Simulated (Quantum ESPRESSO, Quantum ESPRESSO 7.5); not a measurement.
## Bi2Se3 quintuple layer, 1 layer against a metal electrode, stepped through the charge of the slab

Aim: how the results for Bi2Se3 quintuple layer, 1 layer against a metal electrode change with the charge of the slab.

Main program and level: Quantum ESPRESSO 7.5; plane-wave DFT, PBE, GBRV ultrasoft pseudopotentials (geometry by pw.x at PBE-D3(BJ), GBRV ultrasoft).

### Step 1. Starting point

The cell holds 5 atoms: 3 Se and 2 Bi. Its edges and angles: a = 4.190 Å, b = 4.190 Å, c = 23.200 Å, α = 90.0°, β = 90.0°, γ = 120.0°. It derives from Bi2Se3. Vacuum lies along c.

Structure file:

```cif
data_structure
_symmetry_space_group_name_H-M 'P 1'
_symmetry_Int_Tables_number 1
_cell_length_a 4.1900
_cell_length_b 4.1900
_cell_length_c 23.2000
_cell_angle_alpha 90.000
_cell_angle_beta 90.000
_cell_angle_gamma 120.000
_cell_volume 352.73
loop_
_atom_site_label
_atom_site_type_symbol
_atom_site_fract_x
_atom_site_fract_y
_atom_site_fract_z
_atom_site_occupancy
Se1 Se 0.33333 0.66667 0.34483 1
Bi2 Bi 0.66667 0.33333 0.41595 1
Se3 Se 0.00000 0.00000 0.50000 1
Bi4 Bi 0.33333 0.66667 0.58405 1
Se5 Se 0.66667 0.33333 0.65517 1
```

Set-up: The slab is relaxed neutral under PBE-D3(BJ), then held. ESM with bc3: vacuum below and a metal electrode about 6 Å above the top atoms. Fermi-Dirac smearing of 0.004 Ry and a dense mesh. Charges are set per cell from the starting area.

Members 2, 3, 4.5, 6, 7 and 8 took the same steps and show in the table alone.

### Step 2. Variable-cell relaxation of the reference

What the set-up leaves free in this member is relaxed.

ref.relax.in

```
&control
  prefix = 'ref.relax'
  outdir = './out'
  pseudo_dir = './pseudo'
  nstep = 80
  forc_conv_thr = 0.0004
  calculation = 'vc-relax'
  etot_conv_thr = 1e-06
/
&system
  ibrav = 0
  nat = 5
  ntyp = 2
  ecutwfc = 50
  ecutrho = 250
  vdw_corr = 'grimme-d3'
  dftd3_version = 4
  occupations = 'smearing'
  smearing = 'fd'
  degauss = 0.004
/
&electrons
  conv_thr = 1e-09
  mixing_beta = 0.4
  electron_maxstep = 120
  mixing_mode = 'plain'
/
&ions
/
&cell
  cell_dofree = '2Dxy'
  press_conv_thr = 0.3
/
ATOMIC_SPECIES
  Se  78.9710  se_pbe_v1.uspp.F.UPF
  Bi  208.9804  bi_pbe_v1.uspp.F.UPF
CELL_PARAMETERS angstrom
  4.19000000000000 0.00000000000000 0.00000000000000
  -2.09500000000000 3.62864644185680 0.00000000000000
  0.00000000000000 0.00000000000000 23.20000000000000
ATOMIC_POSITIONS crystal
  Se  0.333333333300 0.666666666700 0.344827586207
  Bi  0.666666666700 0.333333333300 0.415948275862
  Se  0.000000000000 0.000000000000 0.500000000000
  Bi  0.333333333300 0.666666666700 0.584051724138
  Se  0.666666666700 0.333333333300 0.655172413793
K_POINTS automatic
  6 6 1 0 0 0
```

The run is started by

```
> OMP_NUM_THREADS=1 mpirun -n 4 pw.x -nk 2 -in ref.relax.in > ref.relax.out
```

Log:

```text
Program PWSCF v.7.5 starts
[citation notice left out]

     Parallel version (MPI & OpenMP), running on       4 processor cores
     Number of MPI processes:                 4
     Threads/MPI process:                     1

     MPI processes distributed on     1 nodes
[...]
Current dimensions of program PWSCF are:
     Max number of different atomic species (ntypx) = 10
     Max number of k-points (npk) =  40000
     Max angular momentum in pseudopotentials (lmaxx) =  4
     Message from routine setup:
     using ibrav=0 with symmetry is DISCOURAGED, use correct ibrav instead

     K-points division:     npool     =       2
     R & G space division:  proc/nbgrp/npool/nimage =       2
     Subspace diagonalization in iterative solution of the eigenvalue problem:
     a serial algorithm will be used

     Parallelization info
     --------------------
     sticks:   dense  smooth     PW     G-vecs:    dense   smooth      PW
     Min         534     429    126                79380    56840    8882
     Max         535     430    127                79409    56847    8889
     Sum        1069     859    253               158789   113687   17771

     Using Slab Decomposition

     bravais-lattice index     =            0
     lattice parameter (alat)  =       7.9180  a.u.
     unit-cell volume          =    2380.3634 (a.u.)^3
     number of atoms/cell      =            5
     number of atomic types    =            2
     number of electrons       =        48.00
     number of Kohn-Sham states=           29
     kinetic-energy cutoff     =      50.0000  Ry
     charge density cutoff     =     250.0000  Ry
     scf convergence threshold =      1.0E-09
     mixing beta               =       0.4000
     number of iterations used =            8  plain     mixing
     energy convergence thresh.=      1.0E-06
     force convergence thresh. =      4.0E-04
     press convergence thresh. =      3.0E-01
     Exchange-correlation= SLA  PW   PBE  PBE
                           (   1   4   3   4   0   0   0)
     nstep                     =           80

     celldm(1)=   7.917952  celldm(2)=   0.000000  celldm(3)=   0.000000
     celldm(4)=   0.000000  celldm(5)=   0.000000  celldm(6)=   0.000000

     crystal axes: (cart. coord. in units of alat)
               a(1) = (   1.000000   0.000000   0.000000 )
               a(2) = (  -0.500000   0.866025   0.000000 )
               a(3) = (   0.000000   0.000000   5.536993 )

     reciprocal axes: (cart. coord. in units 2 pi/alat)
               b(1) = (  1.000000  0.577350 -0.000000 )
               b(2) = (  0.000000  1.154701  0.000000 )
               b(3) = (  0.000000 -0.000000  0.180603 )

     PseudoPot. # 1 for Se read from file:
     ./pseudo/se_pbe_v1.uspp.F.UPF
     Pseudo is Ultrasoft + core correction, Zval =  6.0
     Generated by new atomic code, or converted to UPF format
     Using radial grid of  877 points,  6 beta functions with:
                l(1) =   0
                l(2) =   0
                l(3) =   1
                l(4) =   1
                l(5) =   2
                l(6) =   2
     Q(r) pseudized with  8 coefficients,  rinner =    1.300   1.300   1.300
                                                       1.300   1.300

     PseudoPot. # 2 for Bi read from file:
     ./pseudo/bi_pbe_v1.uspp.F.UPF
     Pseudo is Ultrasoft + core correction, Zval = 15.0
     Generated by new atomic code, or converted to UPF format
     Using radial grid of  899 points,  6 beta functions with:
                l(1) =   0
                l(2) =   0
                l(3) =   1
                l(4) =   1
                l(5) =   2
                l(6) =   2
     Q(r) pseudized with  6 coefficients,  rinner =    1.000   1.000   1.000
                                                       1.000   1.000

     atomic species   valence    mass     pseudopotential
     Se                6.00    78.97100     Se( 1.00)
     Bi               15.00   208.98040     Bi( 1.00)

     12 Sym. Ops., with inversion, found

   Cartesian axes

     site n.     atom                  positions (alat units)
         1        Se     tau(   1) = (  -0.0000000   0.5773503   1.9093079  )
         2        Bi     tau(   2) = (   0.5000000   0.2886751   2.3031026  )
         3        Se     tau(   3) = (   0.0000000   0.0000000   2.7684964  )
         4        Bi     tau(   4) = (  -0.0000000   0.5773503   3.2338902  )
         5        Se     tau(   5) = (   0.5000000   0.2886751   3.6276850  )

     --------------------------------------------
     DFT-D3 Dispersion Correction (3-body terms):
     --------------------------------------------
       Reference C6 values for interpolation:

         atom   Coordination number   C6
         Se         0.000           427.35
         Se         0.990           427.57
         Se         1.981           421.05
         Bi         0.000          1235.06
         Bi         0.982          1188.09
         Bi         1.966          1132.10
         Bi         2.950          1067.76

       Values used:

         atom   Coordination number  R0_AB[au]  C6      C8
         Se         2.701            3.332    421.05  29958.39
         Bi         5.505            3.890   1067.76 147315.96
         Se         4.360            3.332    421.05  29958.36
         Bi         5.505            3.890   1067.76 147315.96
         Se         2.701            3.332    421.05  29958.39

         Molecular C6 ( Ry / a.u.^6 ) =     16090.77

     number of k points=     7  Fermi-Dirac smearing, width (Ry)=  0.0040
                       cart. coord. in units 2pi/alat
        k(    1) = (   0.0000000   0.0000000   0.0000000), wk =   0.0555556
        k(    2) = (   0.0000000   0.1924501   0.0000000), wk =   0.3333333
        k(    3) = (   0.0000000   0.3849002   0.0000000), wk =   0.3333333
        k(    4) = (   0.0000000  -0.5773503   0.0000000), wk =   0.1666667
        k(    5) = (   0.1666667   0.2886751   0.0000000), wk =   0.3333333
        k(    6) = (   0.1666667   0.4811252   0.0000000), wk =   0.6666667
        k(    7) = (   0.3333333   0.5773503   0.0000000), wk =   0.1111111

     Dense  grid:   158789 G-vectors     FFT dimensions: (  40,  40, 225)

     Smooth grid:   113687 G-vectors     FFT dimensions: (  36,  36, 200)

     Estimated max dynamical RAM per process >     200.26 MB

     Estimated total dynamical RAM >     762.30 MB

     Check: negative core charge=   -0.000001

     Initial potential from superposition of free atoms

     starting charge      45.9997, renormalised to      48.0000

[...]
CASE: enthalpy          _new < enthalpy          _old

     new trust radius        =       0.0412903666 bohr
     new conv_thr            =       0.0000000003 Ry

     new unit-cell volume =   2337.20475 a.u.^3 (   346.33801 Ang^3 )
     density =      3.13983 g/cm^3

CELL_PARAMETERS (angstrom)
   4.151841550   0.000000000   0.000000000
  -2.075920775   3.595600255   0.000000000
   0.000000000   0.000000000  23.200000000

ATOMIC_POSITIONS (crystal)
Se               0.3333333333        0.6666666667        0.3469021797
Bi               0.6666666667        0.3333333333        0.4149575386
Se              -0.0000000000        0.0000000000        0.5000000000
Bi               0.3333333333        0.6666666667        0.5850424614
Se               0.6666666667        0.3333333333        0.6530978203

[...]
NEW-OLD atomic charge density approx. for the potential
     New effective cutoffs (rho, wfc):  254.31   50.90

     negative rho (up, down):  8.288E-02 0.000E+00

     total cpu time spent up to now is       91.5 secs

     per-process dynamical memory:    88.9 Mb

[...]
!    total energy              =    -501.60846648 Ry
[...]
Total force =     0.009463     Total SCF correction =     0.000059
[...]
number of bfgs steps    =   3
[...]
new trust radius        =       0.0309721577 bohr
[...]
!    total energy              =    -501.60890563 Ry
[...]
Total force =     0.013651     Total SCF correction =     0.000017
[...]
number of bfgs steps    =   4
[...]
new trust radius        =       0.0210089453 bohr
[...]
!    total energy              =    -501.60918948 Ry
[...]
Total force =     0.013484     Total SCF correction =     0.000048
[...]
number of bfgs steps    =   5
[...]
new trust radius        =       0.0231098398 bohr
[...]
!    total energy              =    -501.60951088 Ry
[...]
Total force =     0.008807     Total SCF correction =     0.000041
[...]
number of bfgs steps    =   6
[...]
new trust radius        =       0.0222710914 bohr
[...]
!    total energy              =    -501.60964515 Ry
[...]
Total force =     0.001664     Total SCF correction =     0.000021
[...]
number of bfgs steps    =   7
[...]
new trust radius        =       0.0027361132 bohr
[...]
!    total energy              =    -501.60965280 Ry
[...]
Total force =     0.000887     Total SCF correction =     0.000006
[...]
number of bfgs steps    =   8
[...]
new trust radius        =       0.0025541989 bohr
[...]
!    total energy              =    -501.60965551 Ry
[...]
Total force =     0.001121     Total SCF correction =     0.000007
[...]
number of bfgs steps    =   9
[...]
new trust radius        =       0.0031100727 bohr
[...]
!    total energy              =    -501.60965927 Ry
[...]
Total force =     0.001389     Total SCF correction =     0.000000
[...]
number of bfgs steps    =  10
[...]
new trust radius        =       0.0034210800 bohr
[...]
!    total energy              =    -501.60966455 Ry
[...]
Total force =     0.001524     Total SCF correction =     0.000007
[...]
number of bfgs steps    =  11
[...]
new trust radius        =       0.0051316200 bohr
[...]
Self-consistent Calculation

     iteration #  1     ecut=    50.00 Ry     beta= 0.40
     Davidson diagonalization with overlap
     ethr =  1.00E-06,  avg # of iterations =  3.4

     Threshold (ethr) on eigenvalues was too large:
     Diagonalizing with lowered threshold

     Davidson diagonalization with overlap
     ethr =  2.12E-08,  avg # of iterations =  5.1

     negative rho (up, down):  8.325E-02 0.000E+00

     total cpu time spent up to now is      339.0 secs

     total energy              =    -501.60966007 Ry
     estimated scf accuracy    <       0.00002369 Ry

[...]
iteration #  9     ecut=    50.00 Ry     beta= 0.40
[...]
negative rho (up, down):  8.326E-02 0.000E+00

[...]
End of self-consistent calculation

          k = 0.0000 0.0000 0.0000 ( 14169 PWs)   bands (ev):

   -23.0027 -23.0027 -23.0013 -23.0013 -22.9916 -22.9892 -22.9793 -22.9793
   -22.9770 -22.9770 -14.1777 -13.6332 -12.5224  -9.6238  -8.4326  -2.2020
    -1.6713  -1.6713  -1.4081  -1.4081  -1.1800  -1.0515  -1.0515  -0.7858
     0.5280   1.7666   1.7666   2.2852   2.7608

          k =-0.0000 0.1957 0.0000 ( 14177 PWs)   bands (ev):

   -23.0059 -23.0038 -22.9958 -22.9944 -22.9880 -22.9854 -22.9833 -22.9806
   -22.9806 -22.9773 -13.9287 -13.4030 -12.3996  -9.6983  -8.7971  -3.2262
    -2.4555  -2.4268  -2.2292  -1.7354  -1.7258  -1.0075  -0.7596  -0.4969
     1.2493   2.0318   2.1156   2.4645   3.1272

          k =-0.0000 0.3914 0.0000 ( 14202 PWs)   bands (ev):

   -23.0147 -23.0110 -22.9931 -22.9886 -22.9856 -22.9829 -22.9786 -22.9771
   -22.9764 -22.9744 -13.2385 -12.8037 -12.1836 -10.1102  -9.6495  -4.5977
    -3.5520  -3.0000  -2.9059  -2.2593  -1.9370  -1.5297  -1.1396  -0.7021
     1.2758   2.3868   2.5373   3.0808   3.7514

          k = 0.0000-0.5870 0.0000 ( 14216 PWs)   bands (ev):

   -23.0199 -23.0153 -22.9964 -22.9916 -22.9859 -22.9812 -22.9725 -22.9722
   -22.9717 -22.9695 -12.4470 -12.3772 -12.3460 -10.6085 -10.1335  -5.0897
    -3.6501  -3.5255  -3.1663  -2.4829  -2.2193  -1.4946  -1.2248  -1.0109
     1.2907   2.4001   2.4074   3.1639   3.9810

          k = 0.1695 0.2935 0.0000 ( 14201 PWs)   bands (ev):

   -23.0083 -23.0056 -22.9909 -22.9907 -22.9882 -22.9881 -22.9816 -22.9803
   -22.9771 -22.9750 -13.4562 -12.9818 -12.2181  -9.9283  -9.4404  -3.9117
    -3.8388  -2.8299  -2.7420  -2.4981  -1.9886  -1.3092  -0.6789  -0.6343
     1.7852   1.9975   2.5309   2.8874   3.8264

          k = 0.1695 0.4892 0.0000 ( 14250 PWs)   bands (ev):

   -23.0124 -23.0087 -22.9926 -22.9902 -22.9886 -22.9849 -22.9792 -22.9775
   -22.9722 -22.9700 -12.6650 -12.3708 -12.1262 -10.4853 -10.2268  -4.7975
    -4.0165  -3.5641  -3.3757  -2.8030  -2.3404  -1.4967  -1.1129  -0.6735
     1.9006   2.0990   2.6593   3.5228   3.9481

[...]
the Fermi energy is     0.0699 ev

!    total energy              =    -501.60967185 Ry
     estimated scf accuracy    <          2.8E-12 Ry
     smearing contrib. (-TS)   =      -0.00000105 Ry
     internal energy E=F+TS    =    -501.60967080 Ry

     The total energy is F=E-TS. E is the sum of the following terms:
     one-electron contribution =   -1771.02038669 Ry
     hartree contribution      =     898.23165814 Ry
     xc contribution           =    -218.30128483 Ry
     ewald contribution        =     589.59442601 Ry
     DFT-D3 Dispersion         =      -0.11408343 Ry

     convergence has been achieved in   9 iterations

     negative rho (up, down):  8.326E-02 0.000E+00

     Forces acting on atoms (cartesian axes, Ry/au):

     atom    1 type  1   force =     0.00000000    0.00000000    0.00096936
     atom    2 type  2   force =    -0.00000000   -0.00000000   -0.00034054
     atom    3 type  1   force =    -0.00000000    0.00000000    0.00000000
     atom    4 type  2   force =     0.00000000   -0.00000000    0.00034054
     atom    5 type  1   force =    -0.00000000   -0.00000000   -0.00096936
```

Elapsed: 8.1 min, on 4 MPI ranks of Arm Neoverse V1, shared host; peak memory 0.93 GiB.

Step by step:

```tsv
step	energy less that of the first step (eV)	largest force (eV/Å)	volume (Å³)
1	0.0000	0.6434	352.73
2	-0.0321	0.4873	351.20
3	-0.0579	0.3178	349.30
4	-0.0783	0.1495	346.34
5	-0.0843	0.2449	344.12
6	-0.0881	0.2339	342.62
7	-0.0925	0.1483	340.98
8	-0.0943	0.0298	340.06
9	-0.0944	0.0125	340.26
10	-0.0945	0.0201	340.44
11	-0.0945	0.0251	340.66
12	-0.0946	0.0270	340.90
13	-0.0947	0.0249	341.20
14	-0.0948	0.0175	341.51
15	-0.0948	0.0052	341.71
16	-0.0948	0.0019	341.66
17	-0.0948	0.0014	341.66
```

```tsv
cell as run	before	after	change
a (Å)	4.190	4.124	-1.6 %
b (Å)	4.190	4.124	-1.6 %
```

The atoms that moved most (Å, along periodic axes as changes of fractional coordinates times the final cell, across vacuum about the mean position):

```tsv
atom	dx	dy	dz	length
Se1	0.000	0.000	0.083	0.083
Se5	0.000	0.000	-0.083	0.083
Bi4	0.000	0.000	-0.016	0.016
Bi2	0.000	0.000	0.016	0.016
```

Final coordinates:

```xyz
5
Lattice="4.1237 0.0000 0.0000 -2.0619 3.5713 0.0000 0.0000 0.0000 23.2000" Properties=species:S:1:pos:R:3
Se    0.0000    2.3808    8.0831
Bi    2.0619    1.1904    9.6663
Se    0.0000    0.0000   11.6000
Bi    0.0000    2.3808   13.5337
Se    2.0619    1.1904   15.1169
```

 The last row is no step: it is a fresh SCF in the final cell with a new plane-wave basis, +0 meV from the row before.

Numbers from this step:

```
free energy  : -6824.7474 eV
Fermi energy : 0.0533 eV
```

(Part 1 of 3 ends here.)

[Logs are printed without paths, hosts, clocks, repeated set-up lines and the standing remarks that a program may print on its own settings, such as how far it seeks lower states.]

[Hosts, paths, dates, database ids (printed as entryN), source tags and the programs' standing remarks are cut or masked in the printed files.]

[Maps of the electrostatic potential energy from the unnamed code leave out the sawtooth potential of an applied field or a dipole correction, so their vacuum need not be flat; planar profiles and work functions include it.]
